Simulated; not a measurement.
# Structural relaxation of random alloy of the zinc-blende GaAs-InAs line, x = 0.375 (64 atoms)

How does random alloy of the zinc-blende GaAs-InAs line, x = 0.375 (64 atoms) relax, and what do bonds, charges and levels look like afterwards?

Main program and level: unnamed code; Kohn-Sham DFT, PBE, PAW (set soft_2), plane waves.

This is a report of a sequence of runs, with most program output left out.

**1. The structure**

The cell holds 64 atoms: 20 Ga, 32 As and 12 In. Cell: a = 11.830 Å, b = 11.830 Å, c = 11.830 Å, α = 90.0°, β = 90.0°, γ = 90.0°. It derives from GaAs (zinc-blende GaAs-InAs) and InAs, repeated 2×2×2. Zinc-blende GaAs-InAs: 64 atoms, 12 of 32 Ga sites given to In at random, cell and internal coordinates interpolated linearly between the end members (Vegard's rule); not relaxed, displaced by a Gaussian of 0.02 Å. Lattice constants are starting values near those of PBE.

What the set-up can't give: The host structure and its lattice constant were typed by rule, without a check against the phase diagram. Only the Γ point is sampled in the main run, in a cell whose shortest periodic width is 12 Å.

**2. Single point at the start**

The forces at the start show how far the geometry lies from a minimum of this functional.

input.yaml

```yaml
crystal:
  lattice:
    - [11.83, 0.0, 0.0]
    - [0.0, 11.83, 0.0]
    - [0.0, 0.0, 11.83]
  atoms:
    - { symbol: Ga, position: [0.00275, 0.99897, 0.99911] }
    - { symbol: As, position: [0.12319, 0.12646, 0.12111] }
    - { symbol: In, position: [0.00295, 0.24871, 0.25054] }
    - { symbol: As, position: [0.12458, 0.37747, 0.37152] }
    - { symbol: In, position: [0.24945, 0.99935, 0.25192] }
    - { symbol: As, position: [0.37314, 0.12471, 0.37352] }
    - { symbol: Ga, position: [0.25007, 0.25099, 0.99814] }
    - { symbol: As, position: [0.37694, 0.37652, 0.12585] }
[... 52 atom lines left out ...]
    - { symbol: Ga, position: [0.74785, 0.50053, 0.75085] }
    - { symbol: As, position: [0.87719, 0.62481, 0.87396] }
    - { symbol: Ga, position: [0.75095, 0.75041, 0.50047] }
    - { symbol: As, position: [0.87488, 0.87696, 0.62562] }
kpoints:
  mp_grid: { grid: [1, 1, 1] }
hamiltonian:
  xc: pbe
scf:
  occupations: { method: fermi_dirac, width: 0.025 }
output:
  forces: true
```

The run is started by

```sh
> dft run input.yaml --threads 4 --pin off --max-ram 8192MiB --backend cpu --events-out ev --progress --plain --runs-dir out
```

The job ended after 27 s (4 threads of Arm Neoverse V1, shared host; peak memory 2.5 GiB).

Numbers from this run:

- free energy: -298241.5817 eV
- free energy per atom: -4660.0247 eV/atom
- SCF cycles: 11
- r.m.s. force component: 0.5536 eV/Å
- longest force: 2.063 eV/Å
- Fermi energy: 7.392 eV

The r.m.s. force component of 0.55 eV/Å sets the starting point.

Length of the force by element:

```
element  coordination  atoms  mean length of the force (eV/Å)  spread   least   most
     As           all     32                             1.25   0.416   0.156   2.06
     Ga           all     20                            0.194  0.0886  0.0752  0.405
     In           all     12                            0.441   0.192   0.150  0.913
```

**3. Cell and atoms relaxed**

Cell and atoms are freed together, to release stress as well as forces.

Edit input.yaml of step 2 so:

```diff
@@ -15 +15,5 @@
   forces: true
+relax:
+  f_tol: 0.04
+  max_steps: 150
+  cell: {}
```

Run time: 4 min. Hardware: 4 threads; peak memory 2.6 GiB.

Relaxation path:

```
step  energy less that of the first step (eV)  largest force component (eV/Å)  pressure (GPa)  volume (Å³)
   1                                   0.0000                          1.8805            1.88      1655.60
   2                                  -2.9866                          0.1970           -0.70      1708.18
   3                                  -3.1073                          0.0829            0.01      1684.90
   4                                  -2.9388                          0.2801           -0.02      1682.54
   5                                  -3.1222                          0.0296            0.00      1684.91
   6                                  -3.1314                          0.0561            0.00      1684.46
   7                                  -3.1343                          0.0416            0.00      1684.25
   8                                  -3.1375                          0.0177            0.00      1684.49
  9*                                  -3.1429                          0.0177            0.00      1684.49
```

Relaxation steps marked * repeat the geometry before them on a plane-wave basis chosen anew for their cell, so energy and pressure can jump there. Relaxation step 4 was tried and not accepted.

```
     cell as run  before   after  change
           a (Å)  11.830  11.913  +0.7 %
           b (Å)  11.830  11.886  +0.5 %
           c (Å)  11.830  11.897  +0.6 %
           α (°)   90.00   89.50  -0.6 %
           β (°)   90.00   89.58  -0.5 %
           γ (°)   90.00   90.47  +0.5 %
volume (Å³/atom)   25.87   26.32  +1.7 %
```

The atoms that moved most (Å, as changes of fractional coordinates times the final cell):

```
atom      dx      dy      dz  length
 As4  -0.018  -0.012   0.216   0.217
As24   0.204   0.036   0.052   0.214
As58   0.075  -0.156  -0.073   0.187
As52  -0.031  -0.176   0.027   0.181
 As6   0.001   0.180  -0.003   0.180
As60   0.000  -0.011   0.178   0.178
As28  -0.173  -0.023  -0.022   0.176
As62  -0.134   0.082  -0.077   0.175
```

The relaxation changed the energy by -49.1 meV/atom, and atoms moved by 0.11 Å r.m.s., 0.22 Å at most.

**4. Local order after relaxation**

Bonds before and after, by the cutoffs listed below:

```
 pair  bonds before  bonds after  mean before (Å)  mean after (Å)  spread before (Å)  spread after (Å)
As-Ga            80           80            2.563           2.524              0.024             0.016
As-In            48           48            2.559           2.670              0.030             0.011
```

Density 5.10 g/cm³, 26.32 Å³ an atom.

g(r), total and by pair (bins of 0.2 Å):

```
r (Å)  total  As-As  As-Ga  As-In  Ga-Ga  Ga-In  In-In
 2.40   0.32   0.00   1.02   0.00   0.00   0.00   0.00
 2.60   5.99   0.00  12.15  11.70   0.00   0.00   0.00
 2.80   0.00   0.00   0.00   0.00   0.00   0.00   0.00
 3.00   0.00   0.00   0.00   0.00   0.00   0.00   0.00
 3.20   0.00   0.00   0.00   0.00   0.00   0.00   0.00
 3.40   0.00   0.00   0.00   0.00   0.00   0.00   0.00
 3.60   0.00   0.00   0.00   0.00   0.00   0.00   0.00
 3.80   0.00   0.00   0.00   0.00   0.00   0.00   0.00
 4.00   0.94   3.28   0.00   0.00   1.21   0.00   0.00
 4.20   4.92   7.13   0.00   0.00  12.66  13.25   9.87
 4.40   1.23   3.75   0.00   0.00   0.00   1.79   2.46
 4.60   0.03   0.06   0.05   0.00   0.00   0.00   0.00
 4.80   2.10   0.00   4.09   4.43   0.00   0.00   0.00
 5.00   2.68   0.00   5.39   5.28   0.00   0.00   0.00
 5.20   0.37   0.00   0.79   0.66   0.00   0.00   0.00
 5.40   0.00   0.00   0.00   0.00   0.00   0.00   0.00
 5.60   0.00   0.00   0.00   0.00   0.00   0.00   0.00
 5.80   0.60   1.27   0.00   0.00   1.36   0.98   1.08
 6.00   1.09   2.00   0.00   0.00   2.23   2.42   2.60
 6.20   0.15   0.28   0.24   0.00   0.00   0.07   0.00
 6.40   1.73   0.00   3.57   3.31   0.00   0.00   0.00
 6.60   1.11   0.00   2.05   2.54   0.00   0.00   0.00
 6.80   0.07   0.00   0.14   0.12   0.00   0.00   0.00
 7.00   0.18   0.71   0.00   0.00   0.00   0.00   0.00
 7.20   2.65   4.45   0.00   0.00   5.04   6.74   7.26
 7.40   1.80   3.87   0.00   0.03   4.02   3.35   1.22
 7.60   1.27   0.44   2.14   2.60   0.00   0.00   0.00
 7.80   1.54   0.00   3.26   2.83   0.00   0.00   0.00
```

Bonds by pair of elements; cutoffs follow the first minimum of g(r), held within bounds set by covalent radii, and pairs that aren't listed don't count as bonded:

```
pair A-B  cutoff (Å)  bonds  mean length (Å)  spread (Å)  shortest (Å)  B about A  A about B
   As-Ga        2.93     80             2.52       0.016          2.49        2.5          4
   As-In        3.08     48             2.67       0.011          2.65        1.5          4
```

How many atoms have how many bonded neighbours:

```
element  mean   4
     As     4  32
     Ga     4  20
     In     4  12
```

Bond angles (no mean is given where the spread exceeds 20°):

```
   angle  count  mean (°)  spread (°)
As-Ga-As    120       110         2.3
Ga-As-In     96       109         2.4
Ga-As-Ga     72       111         2.2
As-In-As     72       109         2.5
In-As-In     24       106         2.1
```

Rings of the network by King's shortest-path rule, up to 12 atoms, one path for each pair of neighbours; H, halogens, alkali and alkaline-earth atoms are left out, and the last column divides by all other atoms, bonded or not:

```
ring size (atoms)  rings  per network atom
                6    127              1.98
```

First main peaks of g(r), for some of the pairs, lie near 4.13 Å (As-As), 2.52 Å (As-Ga), 2.67 Å (As-In), 4.17 Å (Ga-Ga), 4.22 Å (Ga-In) and 4.25 Å (In-In). Counting bonds as in the table, all As atoms have 4, all Ga atoms have 4 and all In atoms have 4 bonded neighbours. The As-Ga-As angle averages 110° with a spread of 2°. All rings counted have 6 atoms.

**5. Single point at the relaxed geometry**

One more single point at the end of the walk gives the fuller output and checks the residual forces.

input.yaml

```yaml
crystal:
  lattice:
    - [11.91332, -0.04871, 0.04322]
    - [-0.04871, 11.88586, 0.05221]
    - [0.04322, 0.05221, 11.8967]
  atoms:
    - { symbol: Ga, position: [0.99841, 0.00154, 0.9965] }
    - { symbol: As, position: [0.12553, 0.12347, 0.11223] }
    - { symbol: In, position: [0.00103, 0.25046, 0.24928] }
    - { symbol: As, position: [0.12298, 0.37635, 0.38965] }
    [... 54 atom lines left out ...]
    - { symbol: In, position: [0.50503, 0.74662, 0.74922] }
    - { symbol: As, position: [0.62444, 0.87517, 0.88943] }
    - { symbol: Ga, position: [0.75138, 0.50131, 0.749] }
    - { symbol: As, position: [0.86601, 0.6317, 0.86751] }
    - { symbol: Ga, position: [0.75478, 0.74395, 0.49665] }
    - { symbol: As, position: [0.87688, 0.86925, 0.61835] }
kpoints:
  mp_grid: { grid: [1, 1, 1] }
hamiltonian:
  xc: pbe
scf:
  occupations: { method: fermi_dirac, width: 0.025 }
output:
  forces: true
  stress: true
  populations: true
  dos:
    method: { smearing: { sigma: 0.08 } }
    de: 0.05
    projected: { site_lists: { As: [As], Ga: [Ga], In: [In] } }
  eigenvalues: true
  write_density: true
  write_potential: true
  volumetric_format: npy
```

Run time: 37 s. Hardware: 4 threads; peak memory 2.6 GiB.

Numbers from this run:

| Property | Result |
| --- | --- |
| free energy | -298244.7246 eV |
| free energy per atom | -4660.0738 eV/atom |
| SCF cycles | 7 |
| pressure | 0.000239 GPa |
| r.m.s. force component | 0.00724 eV/Å |
| longest force | 0.01969 eV/Å |
| Fermi energy | 7.174 eV |
| levels partly filled by over 2 per cent | 3 |
| spilling of the projection | 0.001319 |

Löwdin charges by element (they lack the spilled electrons, 0.018 e an atom on average):

```
element  coordination  atoms  mean charge (e)  spread   least     most
     As           all     32           -0.116   0.048  -0.200  -0.0318
     Ga           all     20           0.0714  0.0035  0.0605   0.0741
     In           all     12            0.288  0.0051   0.280    0.294
```

Charge against the make-up of the first shell:

```
Ga neighbours of As  atoms  mean charge (e)
                  1      5           -0.199
                  2      9           -0.143
                  3     15           -0.088
                  4      3           -0.032
```

States in the cell by windows of 1 eV, zero at the Fermi level; the larger projections on atomic orbitals stand beside the total:

```
from (eV)  to (eV)  total  As p  Ga p  In p  Ga s  As s  In s
      -14      -13    0.0   0.0   0.0   0.0   0.0   0.0   0.0
      -13      -12    0.5   0.0   0.0   0.0   0.1   0.3   0.0
      -12      -11   12.8   0.4   1.3   0.8   2.1   7.4   0.7
      -11      -10   34.3   0.7   4.4   2.2   2.7  21.7   1.4
      -10       -9   16.5   0.0   2.4   1.4   0.0  11.9   0.0
       -9       -7    0.0   0.0   0.0   0.0   0.0   0.0   0.0
       -7       -6   16.3   6.8   0.5   0.3   7.5   0.2   0.7
       -6       -5   27.3  11.4   1.3   0.6   6.9   1.8   5.1
       -5       -4   10.8   4.5   0.4   0.2   1.6   1.3   2.6
       -4       -3   22.8  12.6   4.4   1.2   1.3   1.4   1.8
       -3       -2   44.7  27.0   9.9   6.2   0.4   0.2   0.5
       -2       -1   47.2  34.0   8.6   4.0   0.0   0.0   0.0
       -1        0   22.9  16.4   1.7   2.6   0.8   0.7   0.4
        0        1    9.8   2.6   1.6   0.8   1.8   1.7   1.1
        1        2   14.7   3.6   3.3   1.9   1.9   1.3   1.1
        2        3   45.3  11.9   9.6   6.4   5.5   4.7   4.3
        3        4   13.4   4.5   3.2   2.4   1.1   0.1   1.4
        4        5   51.0  13.1  14.7   9.9   2.2   2.0   0.8
```

Between -26 and -14 eV lie 320 more states.

The stored curve holds about 576 of the 896 electrons; the rest, give or take the few that broadening carries across the Fermi level, lie in deeper levels below its range.

The levels nearest the highest filled one (over half full), pooled over k-points and spins:

```
level less the highest filled one (eV)  occupation
                                -0.764           2
                                -0.758           2
                                -0.692           2
                                -0.300           2
                                -0.005        1.91
                                     0        1.89
                                 0.126       0.201
                                 0.636           0
                                 0.763           0
                                 0.768           0
                                 0.977           0
                                  1.58           0
```

Electrostatic potential energy in the ac plane at fractional y = 0.001, with atoms of Ga and In within 0.2 Å of it. With pseudopotentials it is smooth inside the atoms' cores, unlike the true potential.

Ten even steps from '0' (-34 eV) to '9' (11 eV), each cell a mean:
```
4458999999999985444589999999999744
5689999999999998666899999999999875
9999999999999999999999999999999999
9999998878899999999999988778999999
9999986212479999999999863113789999
9999973000168999999999840000489999
9999974000269999999999851001589999
9999987534689999999999986446899999
9999999988999999999999999899999999
8899999999999998878999999999999998
4578999999999974213689999999999864
4458999999999851000379999999999744
4458999999999861000489999999999754
5689999999999986335789999999999876
9999999999999999888999999999999999
9999999877899999999999998888999999
9999986311479999999999863125799999
9999973000158999999999730001589999
9999984000168999999999840001689999
9999997534689999999999875335899999
9999999988999999999999998889999999
8899999999999999888999999999999998
4579999999999986444689999999999864
4458999999999974444589999999999744
```
Columns run along a (11.9 Å; values clipped at the 3rd and 97th percentile), rows up along c (11.9 Å). Atoms in or near the plane, at fractional coordinates: Ga at (0.00, 0.00), In at (0.25, 0.25), Ga at (0.00, 0.50), In at (0.25, 0.75), Ga at (0.50, 0.00), In at (0.75, 0.25), In at (0.50, 0.50), In at (0.75, 0.75).

Valence density in the ac plane at fractional y = 0.001, with atoms of Ga and In within 0.2 Å of it. It is the smooth field of the valence electrons, not physical close to the nuclei.

Values in e/Å³, 13 rows by 16 columns, each cell a mean:
```
 6  0  0  0  0  0  0  2  5  0  0  0  0  0  0  3
 0  0  0  0  0  0  0  0  0  0  0  0  0  0  0  0
 0  0  0  2  3  0  0  0  0  0  0  2  4  0  0  0
 0  0  0  4  5  0  0  0  0  0  0  3  6  1  0  0
 0  0  0  0  0  0  0  0  0  0  0  0  0  0  0  0
 1  0  0  0  0  0  0  1  1  0  0  0  0  0  0  1
15  0  0  0  0  0  0  5  7  1  0  0  0  0  0  6
 0  0  0  0  0  0  0  1  1  0  0  0  0  0  0  0
 0  0  0  0  1  0  0  0  0  0  0  0  1  0  0  0
 0  0  0  4  7  1  0  0  0  0  0  4  6  1  0  0
 0  0  0  1  2  0  0  0  0  0  0  1  2  0  0  0
 0  0  0  0  0  0  0  0  0  0  0  0  0  0  0  0
 9  0  0  0  0  0  0  4 12  0  0  0  0  0  0  5
```
Columns run along a (11.9 Å), rows up along c (11.9 Å). Atoms in or near the plane, at fractional coordinates: Ga at (0.00, 0.00), In at (0.25, 0.25), Ga at (0.00, 0.50), In at (0.25, 0.75), Ga at (0.50, 0.00), In at (0.75, 0.25), In at (0.50, 0.50), In at (0.75, 0.75).

Mean Löwdin charges: As -0.12, Ga +0.07, In +0.29 e. Charges this small depend on the projection, at times even in sign. The charge on As changes by +0.055 e for each Ga neighbour that takes the place of another kind, on average. Within 0.4 eV of the Fermi level the largest share is As p (73 % of the projected weight).

A closer look about As42, whose charge lies farthest from its element's mean: 10 atoms, nearest first, numbered in the order of the input, with positions taken from that point.

```
atom      x      y      z  distance (Å)  bonds  Löwdin charge (e)
As42   0.00   0.00   0.00          0.00      4              -0.20
Ga43  -1.39   1.50   1.41          2.49      4               0.07
In45   1.63  -1.53   1.41          2.65      4               0.28
In41  -1.43  -1.53  -1.64          2.66      4               0.29
In47   1.57   1.50  -1.56          2.67      4               0.29
As16  -2.81   2.87  -0.17          4.02      4              -0.09
As14  -2.80   0.01   2.91          4.04      4              -0.09
As44   0.10   2.95   2.86          4.11      4              -0.03
As60   0.10  -3.01   3.02          4.27      4              -0.14
 As6  -2.93   0.12  -3.11          4.28      4              -0.15
```

The column of bonds counts only the pairs As-Ga within 2.93 Å, As-In within 3.08 Å; other neighbours, such as metal atoms beside each other in a compound, aren't counted, and periodic images can show an atom twice.

**6. K-mesh 2×2×2**

Large cells are often run on few k-points; this run checks whether the reference had enough.

Edit input.yaml of step 5 so:

```diff
@@ -8,3 +8,3 @@
 kpoints:
-  mp_grid: { grid: [1, 1, 1] }
+  mp_grid: { grid: [2, 2, 2] }
 hamiltonian:
@@ -22,4 +22 @@
   eigenvalues: true
-  write_density: true
-  write_potential: true
-  volumetric_format: npy
```

The job ended after 6.8 min (4 threads; peak memory 6.7 GiB; 26 min of CPU time).

The program notes that it cut back its work space to fit the memory limit.

Geometry and reference: those of the single point at the relaxed geometry.

Forces differ from those of the single point at the relaxed geometry by 70 meV/Å r.m.s.; the energy by -76 meV/atom and the pressure by -0.99 GPa. It took 6.8 min and 9 cycles; the reference's time can't be set against it, since the two runs asked for unlike analyses.

[end of part 1 of 2]

[Logs are printed without paths, hosts, clocks, repeated set-up lines and the standing remarks that a program may print on its own settings, such as how far it seeks lower states.]

[Hosts, paths, dates, database ids (printed as entryN), source tags and the programs' standing remarks are cut or masked in the printed files.]
